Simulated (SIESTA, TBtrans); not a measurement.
# Transport through 2,6-naphthalenedithiolate between adatoms on two Au(111) faces, 3 x 3 cell, part 2 of 2

Which level of theory is enough for the transmission of 2,6-naphthalenedithiolate between adatoms on two Au(111) faces, 3 x 3 cell? The current runs along the third cell vector; the first and last atoms are layers of the leads.

SIESTA 5.4.2 and TBtrans 5.4.2; PBE, numerical atomic orbitals (DZP), PseudoDojo norm-conserving files converted to PSML; other levels are named step by step (the session's first sound run).

So far. Step 2 (The electrode): SIESTA lists orbital radii in bohr. The longest on the lead's atoms, 6.13 bohr, is 3.24 Å, so two such orbitals overlap up to 6.49 Å; the nearest atoms of layers two apart are 9.78 Å apart. The projectors of the pseudopotentials let the Hamiltonian reach a little farther than the overlap. Step 3 (Self-consistent junction, 0 V, case PBE, DZP): This run is periodic; the leads' self-energies come in only at the next step.

## Step 4: T(E) at 0 V, case PBE, DZP

This step: PBE, numerical atomic orbitals (DZP), PseudoDojo norm-conserving files converted to PSML; Hamiltonian of the periodic cell between leads' self-energies (TBtrans 5.4.2).

With the Hamiltonian fixed, the transmission follows on an energy grid along the real axis; no further self-consistency is needed.

Contents of TBT.fdf:

```
TS.Voltage 0 eV
TBT.HS DEV.TSHS
%block TBT.k
  4 0 0 0.0
  0 4 0 0.0
  0 0 1 0.0
%endblock TBT.k
%block TBT.Contour.line
  from -1.02 eV to 1.02 eV
  delta 0.04 eV
  method mid-rule
%endblock TBT.Contour.line
TBT.T.Bulk true
TBT.DOS.Gf true
TBT.T.Eig 3
TBT.Elecs.Eta 0.0001 eV
%include DEV.fdf
```

On the command line:

```bash
$ OMP_NUM_THREADS=1 mpirun -n 4 tbtrans TBT.fdf > dzp.tbt0.out
```

Log:

```text
[set-up: chosen lines alone; mixer, timer, moment and ruler lines and repeats of a warning are left out throughout]
                           *  WELCOME TO TBtrans  *
reinit: Reading from file TBT.fdf
reinit: System Label: DEV
tbt: Number of transport k-points = 10
tbt: Electronic temperature (reference)             =  300.0000 K
tbt: No applied bias
tbt:           >> Electrodes <<
tbt: >> Left
tbt:   Chemical shift                               =    0.000000 eV
tbt:   Electronic temperature                       =  300.000000 K
tbt:   Electrode self-energy imaginary Eta          =  0.1000E-03 eV
tbt: >> Right
tbt:   Chemical shift                               =    0.000000 eV
tbt:   Electronic temperature                       =  300.000000 K
tbt:   Electrode self-energy imaginary Eta          =  0.1000E-03 eV
ts:              >> TBtrans contour <<
 Left principal cell is perfect!
 Right principal cell is perfect!
Region (38): [A]-device
  [ 28 -- 65 ]
  [ 1 -- 27 ]
  [ 28 -- 34 ]
  [ 66 -- 92 ]
  [ 48 -- 65 ]
Region (4): [TRI] device region
tbt: [memory] sum of electrode and sparse: 52.891 MB
tbt: Estimated file size of DEV.TBT.nc: 3.123 MB
[...]
Currents (ensure entire Fermi function window):
Left -> Right, V [V] / I [A]:  0.00000     V /  0.00000     A
Left -> Right, V [V] / P [W]:  0.00000     V /  0.00000     W
```

Elapsed: 29 min, on 4 MPI ranks of Arm Neoverse V1, shared host; peak memory 0.65 GiB.

Numbers from this step:

| Quantity | Value |
| --- | --- |
| transmission at the Fermi level | 0.5891 |
| open channels of the lead | 7.685 |
| conductance | 0.5729 G₀ |

One spin. Table of transmission by energy, zero at the Fermi level:

| energy (eV) | transmission |
| --- | --- |
| -1.000 | 0.878 |
| -0.920 | 0.585 |
| -0.880 | 0.461 |
| -0.800 | 0.341 |
| -0.720 | 0.414 |
| -0.640 | 0.918 |
| -0.600 | 0.802 |
| -0.520 | 0.259 |
| -0.440 | 0.143 |
| -0.360 | 0.138 |
| -0.320 | 0.158 |
| -0.240 | 0.255 |
| -0.160 | 0.503 |
| -0.120 | 0.749 |
| -0.080 | 0.933 |
| -0.040 | 0.820 |
| 0.000 | 0.589 |
| 0.040 | 0.356 |
| 0.120 | 0.156 |
| 0.160 | 0.114 |
| 0.240 | 0.0765 |
| 0.320 | 0.103 |
| 0.360 | 0.116 |
| 0.440 | 0.0246 |
| 0.520 | 0.0130 |
| 0.600 | 0.0105 |
| 0.640 | 0.00970 |
| 0.720 | 0.00856 |
| 0.800 | 0.00780 |
| 0.880 | 0.00731 |
| 0.920 | 0.00715 |
| 1.000 | 0.00699 |

At the mean Fermi level; k in fractions of b1, b2. Transmission by k:

| k1 | k2 | weight | t |
| --- | --- | --- | --- |
| -0.25 | 6.80e-18 | 0.125 | 0.6274 |
| 0 | 0 | 0.0625 | 0.9994 |
| 0.5 | -1.36e-17 | 0.0625 | 0.4983 |
| -0.25 | 0.25 | 0.125 | 0.4927 |
| 0 | 0.25 | 0.125 | 0.6264 |
| 0.25 | 0.25 | 0.125 | 0.6652 |
| 0.5 | 0.25 | 0.125 | 0.5404 |
| -0.25 | 0.5 | 0.125 | 0.5399 |
| 0 | 0.5 | 0.0625 | 0.4969 |
| 0.5 | 0.5 | 0.0625 | 0.4463 |

One spin. Open channels of the lead against energy, zero at the Fermi level:

| energy (eV) | open channels of the lead |
| --- | --- |
| -1.000 | 5.69 |
| -0.920 | 5.69 |
| -0.880 | 5.69 |
| -0.800 | 5.69 |
| -0.720 | 5.69 |
| -0.640 | 5.69 |
| -0.600 | 5.81 |
| -0.520 | 5.81 |
| -0.440 | 6.56 |
| -0.360 | 6.56 |
| -0.320 | 7.68 |
| -0.240 | 7.68 |
| -0.160 | 7.68 |
| -0.120 | 7.68 |
| -0.040 | 7.68 |
| 0.000 | 7.68 |
| 0.040 | 7.68 |
| 0.120 | 7.68 |
| 0.160 | 7.68 |
| 0.240 | 7.31 |
| 0.320 | 7.31 |
| 0.360 | 7.31 |
| 0.440 | 7.31 |
| 0.520 | 7.31 |
| 0.600 | 7.31 |
| 0.640 | 7.31 |
| 0.720 | 7.31 |
| 0.800 | 7.31 |
| 0.880 | 7.31 |
| 0.920 | 7.31 |
| 1.000 | 7.31 |

Eigenchannel transmission against energy, zero at the Fermi level:

| energy (eV) | channel 1 | channel 2 |
| --- | --- | --- |
| -1.000 | 0.878 | 6.1e-5 |
| -0.920 | 0.585 | 1.2e-4 |
| -0.800 | 0.340 | 2.8e-4 |
| -0.720 | 0.413 | 4.1e-4 |
| -0.600 | 0.801 | 5.2e-4 |
| -0.520 | 0.259 | 4.7e-4 |
| -0.440 | 0.143 | 3.5e-4 |
| -0.320 | 0.158 | 2.1e-4 |
| -0.240 | 0.255 | 1.6e-4 |
| -0.160 | 0.503 | 9.9e-5 |
| -0.040 | 0.820 | 4.4e-5 |
| 0.000 | 0.589 | 3.7e-5 |
| 0.040 | 0.356 | 3.2e-5 |
| 0.160 | 0.114 | 2.1e-5 |
| 0.240 | 0.0765 | 1.7e-5 |
| 0.320 | 0.103 | 1.5e-5 |
| 0.440 | 0.0246 | 7.7e-6 |
| 0.520 | 0.0130 | 5.1e-6 |
| 0.600 | 0.0105 | 4.4e-6 |
| 0.720 | 0.00855 | 3.6e-6 |
| 0.800 | 0.00779 | 3.2e-6 |
| 0.920 | 0.00715 | 2.9e-6 |
| 1.000 | 0.00698 | 2.7e-6 |

The conductance is 0.573 G0. At the Fermi level one eigenchannel carries it, with T = 0.59 (means over the transverse mesh). By hand: With G0 = 2e²/h = 77.48 µS, G = 0.573 × 77.48 µS = 44.4 µS, a resistance of 22.5 kΩ a cell.

## Step 5: Self-consistent junction, 0 V, case basis SZP

This step: PBE, numerical atomic orbitals (SZP), PseudoDojo norm-conserving files converted to PSML; periodic run of the junction (SIESTA 5.4.2).

Changed here: basis SZP. A smaller basis is cheaper as a rule and a larger one more complete; the conductance shows what that is worth. The electrode was run again at this level first.

Contents of DEV.fdf:

```
SystemLabel DEV
NumberOfAtoms 92
NumberOfSpecies 4
%block ChemicalSpeciesLabel
  1 79 Au
  2 16 S
  3 1 H
  4 6 C
%endblock ChemicalSpeciesLabel
LatticeConstant 1.0 Ang
%block LatticeVectors
  8.845906 0.000000 0.000000
  4.422953 7.660779 0.000000
  0.000000 0.000000 32.809873
%endblock LatticeVectors
AtomicCoordinatesFormat Ang
%block AtomicCoordinatesAndAtomicSpecies
  0.000000 0.000000 1.203775 1
  1.474318 2.553593 1.203775 1
  2.948635 5.107186 1.203775 1
  2.948635 0.000000 1.203775 1
  4.422953 2.553593 1.203775 1
  5.897271 5.107186 1.203775 1
  5.897271 0.000000 1.203775 1
  7.371588 2.553593 1.203775 1
  8.845906 5.107186 1.203775 1
  1.474318 0.851198 3.611326 1
  2.948635 3.404791 3.611326 1
  4.422953 5.958384 3.611326 1
  4.422953 0.851198 3.611326 1
  5.897271 3.404791 3.611326 1
  7.371588 5.958384 3.611326 1
  7.371588 0.851198 3.611326 1
  8.845906 3.404791 3.611326 1
  10.320223 5.958384 3.611326 1
  2.948635 1.702395 6.018877 1
  4.422953 4.255988 6.018877 1
  5.897271 6.809581 6.018877 1
  5.897271 1.702395 6.018877 1
  7.371588 4.255988 6.018877 1
  8.845906 6.809581 6.018877 1
  8.845906 1.702395 6.018877 1
  10.320223 4.255988 6.018877 1
  11.794541 6.809581 6.018877 1
  4.422953 2.553593 8.185672 1
  2.844355 3.028490 9.860450 2
  4.903204 4.223056 11.524733 3
[... 56 atom lines left out ...]
  5.897271 1.702395 31.606098 1
  7.371588 4.255988 31.606098 1
  8.845906 6.809581 31.606098 1
  8.845906 1.702395 31.606098 1
  10.320223 4.255988 31.606098 1
  11.794541 6.809581 31.606098 1
%endblock AtomicCoordinatesAndAtomicSpecies
XC.Functional GGA
XC.Authors PBE
PAO.BasisSize SZP
PAO.EnergyShift 0.01 Ry
PAO.SplitNorm 0.15
Mesh.Cutoff 300 Ry
ElectronicTemperature 300 K
Spin non-polarized
MaxSCFIterations 200
SCF.MustConverge true
SCF.DM.Tolerance 0.0001
SCF.H.Tolerance 0.001 eV
SCF.Mixer.Method Pulay
SCF.Mixer.Weight 0.05
SCF.Mixer.History 10
WriteMullikenPop 1
%block kgrid.MonkhorstPack
  4 0 0 0.0
  0 4 0 0.0
  0 0 2 0.0
%endblock kgrid.MonkhorstPack
%block TS.Elecs
  Left
  Right
%endblock TS.Elecs
%block TS.Elec.Left
  HS ELEC.TSHS
  chemical-potential Left
  semi-inf-direction -A3
  electrode-position 1
  bulk false
  Eta 0.0001 eV
  Out-of-core true
  tbt.Out-of-core false
%endblock TS.Elec.Left
%block TS.Elec.Right
  HS ELEC.TSHS
  chemical-potential Right
  semi-inf-direction +A3
  electrode-position end -1
  bulk false
  Eta 0.0001 eV
  Out-of-core true
  tbt.Out-of-core false
%endblock TS.Elec.Right
%block TS.ChemPots
  Left
  Right
%endblock TS.ChemPots
%block TS.ChemPot.Left
  mu V/2
  contour.eq
    begin
      C-Left
      T-Left
    end
%endblock TS.ChemPot.Left
%block TS.Contour.C-Left
  part circle
  from -130.0 eV + V/2 to -10 kT + V/2
  points 40
  method g-legendre
%endblock TS.Contour.C-Left
%block TS.Contour.T-Left
  part tail
  from prev to inf
  points 10
  method g-fermi
%endblock TS.Contour.T-Left
%block TS.ChemPot.Right
  mu -V/2
  contour.eq
    begin
      C-Right
      T-Right
    end
%endblock TS.ChemPot.Right
%block TS.Contour.C-Right
  part circle
  from -130.0 eV - V/2 to -10 kT - V/2
  points 40
  method g-legendre
%endblock TS.Contour.C-Right
%block TS.Contour.T-Right
  part tail
  from prev to inf
  points 10
  method g-fermi
%endblock TS.Contour.T-Right
TS.Elecs.Neglect.Principal true
TS.Contours.Eq.Pole 2.5 eV
%block TS.Contours.nEq
  neq
%endblock TS.Contours.nEq
%block TS.Contour.nEq.neq
  part line
  from -|V|/2 - 5 kT to |V|/2 + 5 kT
  delta 0.02 eV
  method mid-rule
%endblock TS.Contour.nEq.neq
SaveElectrostaticPotential true
DM.UseSaveDM true
SolutionMethod diagon
TS.HS.Save true
```

On the command line:

```bash
$ OMP_NUM_THREADS=1 mpirun -n 4 siesta DEV.fdf > szp.scf0.out
```

Log:

```text
[...]
initatomlists: Number of atoms, orbitals, and projectors:     92  1094  1996
siesta: k-grid: Number of k-points = 23
Attempting to read DM from file... Failed...
InitMesh: MESH = 80 x 80 x 360 = 2304000
[...]
iscf     Eharris(eV)        E_KS(eV)     FreeEng(eV)     dDmax    Ef(eV) dHmax(eV)
[...]
scf:   31  -300597.291726  -300597.291718  -300597.363477  0.000622 -2.928091  0.002331
   scf:   32  -300597.291713  -300597.291716  -300597.363479  0.000100 -2.928059  0.001864
   scf:   33  -300597.291707  -300597.291712  -300597.363480  0.000095 -2.928004  0.001098
   scf:   34  -300597.291708  -300597.291710  -300597.363481  0.000031 -2.928029  0.000558
[...]
SCF Convergence by DM+H criterion
max |DM_out - DM_in|         :     0.0000313111
max |H_out - H_in|      (eV) :     0.0005583697
SCF cycle converged after 34 iterations
siesta:         Total = -300597.291710
siesta:         Fermi =      -2.928029
dhscf: Vacuum level (max, mean) =    2.852826    2.094841 eV
Job completed
```

The job ended after 24 min (4 MPI ranks; peak memory 1.5 GiB).

Numbers from this step:

```yaml
free_energy: -300597.3635 eV
fermi_energy: -2.928 eV
orbitals: 1094
```

The largest force on an atom between the electrode layers is 2.9 eV/Å, so this geometry lies well off its minimum at this level.

## Step 6: Transmission at zero bias, case basis SZP

This step: PBE, numerical atomic orbitals (SZP), PseudoDojo norm-conserving files converted to PSML; Hamiltonian of the periodic cell between leads' self-energies (TBtrans 5.4.2).

TBT.fdf is that of step 4.

On the command line:

```bash
$ OMP_NUM_THREADS=1 mpirun -n 4 tbtrans TBT.fdf > szp.tbt0.out
```

Log:

```text
[set-up: chosen lines alone; mixer, timer, moment and ruler lines and repeats of a warning are left out throughout]
                           *  WELCOME TO TBtrans  *
reinit: Reading from file TBT.fdf
reinit: System Label: DEV
tbt: Number of transport k-points = 10
tbt: Electronic temperature (reference)             =  300.0000 K
tbt: No applied bias
tbt:           >> Electrodes <<
tbt: >> Left
tbt:   Chemical shift                               =    0.000000 eV
tbt:   Electronic temperature                       =  300.000000 K
[...]
tbt:   Electronic temperature                       =  300.000000 K
tbt:   Electrode self-energy imaginary Eta          =  0.1000E-03 eV
ts:              >> TBtrans contour <<
 Left principal cell is perfect!
 Right principal cell is perfect!
Region (38): [A]-device
  [ 28 -- 65 ]
  [ 1 -- 27 ]
  [ 28 -- 34 ]
  [ 66 -- 92 ]
  [ 48 -- 65 ]
Region (4): [TRI] device region
tbt: [memory] sum of electrode and sparse: 28.484 MB
tbt: Estimated file size of DEV.TBT.nc: 2.152 MB
[...]
Currents (ensure entire Fermi function window):
Left -> Right, V [V] / I [A]:  0.00000     V /  0.00000     A
Left -> Right, V [V] / P [W]:  0.00000     V /  0.00000     W
```

Elapsed: 9.7 min, on 4 MPI ranks; peak memory 0.4 GiB.

This step gave:

| Quantity | Value |
| --- | --- |
| transmission at the Fermi level | 0.3367 |
| conductance | 0.3714 G₀ |
| thermopower | 71.06 μV/K |

One spin. Transmission against energy, zero at the Fermi level:

| energy (eV) | transmission |
| --- | --- |
| -1.000 | 0.664 |
| -0.960 | 0.635 |
| -0.880 | 0.502 |
| -0.840 | 0.434 |
| -0.800 | 0.385 |
| -0.720 | 0.393 |
| -0.680 | 0.493 |
| -0.640 | 0.740 |
| -0.600 | 0.966 |
| -0.560 | 0.674 |
| -0.520 | 0.380 |
| -0.440 | 0.188 |
| -0.400 | 0.171 |
| -0.360 | 0.176 |
| -0.280 | 0.270 |
| -0.240 | 0.381 |
| -0.200 | 0.566 |
| -0.120 | 0.944 |
| -0.080 | 0.772 |
| -0.040 | 0.534 |
| 0.000 | 0.337 |
| 0.040 | 0.207 |
| 0.080 | 0.142 |
| 0.120 | 0.103 |
| 0.200 | 0.0748 |
| 0.240 | 0.0760 |
| 0.280 | 0.0850 |
| 0.360 | 0.0782 |
| 0.400 | 0.0383 |
| 0.440 | 0.0194 |
| 0.520 | 0.0118 |
| 0.560 | 0.0106 |
| 0.640 | 0.00921 |
| 0.680 | 0.00876 |
| 0.720 | 0.00841 |
| 0.800 | 0.00795 |
| 0.840 | 0.00783 |
| 0.880 | 0.00777 |
| 0.960 | 0.00785 |
| 1.000 | 0.00800 |

The conductance is 0.371 G0, 0.65 times that of the case PBE, DZP. That is a thermal mean; T at the Fermi level itself gives 0.337 G0. At the Fermi level one eigenchannel carries it, with T = 0.34 (means over the transverse mesh).

## Step 7: The ladder of levels

This step: transmission of one junction over levels of basis, functional and code, with cost (SIESTA post-processed).

The levels are set side by side. They share one geometry, unless a row names other leads, so they differ by the settings that each row names.

Times from shared hosts. Ladder, by row:

| level | program | T at E_F, sum over listed spins | conductance (G0) | r.m.s. of T(E) from the first row | core-minutes, all zero-bias steps |
| --- | --- | --- | --- | --- | --- |
| PBE, DZP | TBtrans | 0.5891 | 0.5729 | 0 | 398.4 |
| basis SZP | TBtrans | 0.3367 | 0.3714 | 0.1104 | 140 |

1e-10 stands for smaller values and for energies where a level's lead has no channel. Transmission against energy, zero at the Fermi level:

| energy (eV) | PBE, DZP | basis SZP |
| --- | --- | --- |
| -1.000 | 0.878 | 0.664 |
| -0.920 | 0.585 | 0.575 |
| -0.880 | 0.461 | 0.502 |
| -0.800 | 0.341 | 0.385 |
| -0.720 | 0.414 | 0.393 |
| -0.640 | 0.918 | 0.740 |
| -0.600 | 0.802 | 0.966 |
| -0.520 | 0.259 | 0.380 |
| -0.440 | 0.143 | 0.188 |
| -0.360 | 0.138 | 0.176 |
| -0.320 | 0.158 | 0.207 |
| -0.240 | 0.255 | 0.381 |
| -0.160 | 0.503 | 0.814 |
| -0.120 | 0.749 | 0.944 |
| -0.080 | 0.933 | 0.772 |
| -0.040 | 0.820 | 0.534 |
| 0.000 | 0.589 | 0.337 |
| 0.040 | 0.356 | 0.207 |
| 0.120 | 0.156 | 0.103 |
| 0.160 | 0.114 | 0.0790 |
| 0.240 | 0.0765 | 0.0760 |
| 0.320 | 0.103 | 0.0953 |
| 0.360 | 0.116 | 0.0782 |
| 0.440 | 0.0246 | 0.0194 |
| 0.520 | 0.0130 | 0.0118 |
| 0.600 | 0.0105 | 0.00980 |
| 0.640 | 0.00970 | 0.00921 |
| 0.720 | 0.00856 | 0.00841 |
| 0.800 | 0.00780 | 0.00795 |
| 0.880 | 0.00731 | 0.00777 |
| 0.920 | 0.00715 | 0.00777 |
| 1.000 | 0.00699 | 0.00800 |

## Step 8: Outcome

| Property | Result |
| --- | --- |
| conductance, PBE, DZP | 0.573 G₀ |
| conductance, basis SZP | 0.371 G₀ |

**Reading.** The conductance is 0.573 G0 by PBE, DZP and spans 0.371 (basis SZP) to 0.573 G0 (PBE, DZP) over the 2 levels of the ladder counted here; side tests aren't counted. So the choice matters moderately. Among rungs that give a conductance the cost spans 140 to 398 core-minutes on shared hosts, where costs within about 30 % count as alike and the number of cycles enters too; no other level comes within 10 % of the conductance by PBE, DZP. The geometry stands as built, unrelaxed; at zero bias the first case bears forces up to 2.6 eV/Å on atoms away from the electrode layers. Semilocal functionals misplace molecular levels, as a rule towards the Fermi level. The lower face lies in the electrode layer itself, so the junction's own Hamiltonian is kept there and the leads enter by their self-energies alone. The transverse mesh and the energy step were not refined, so the conductance is not shown to be converged. Spin-orbit coupling is left out. Of the session's 7 records, 1 is not shown: repeated electrode runs and relaxations, cycles of the same form as earlier ones, some side tests of settings, or summaries that rest on unsound runs.

[Logs are printed without paths, hosts, clocks, repeated set-up lines and the standing remarks that a program may print on its own settings, such as how far it seeks lower states.]

[Hosts, paths, dates, database ids (printed as entryN), source tags and the programs' standing remarks are cut or masked in the printed files.]

[The hand estimate by Mott's formula is printed only where it lies within 25 % of the full integral.]
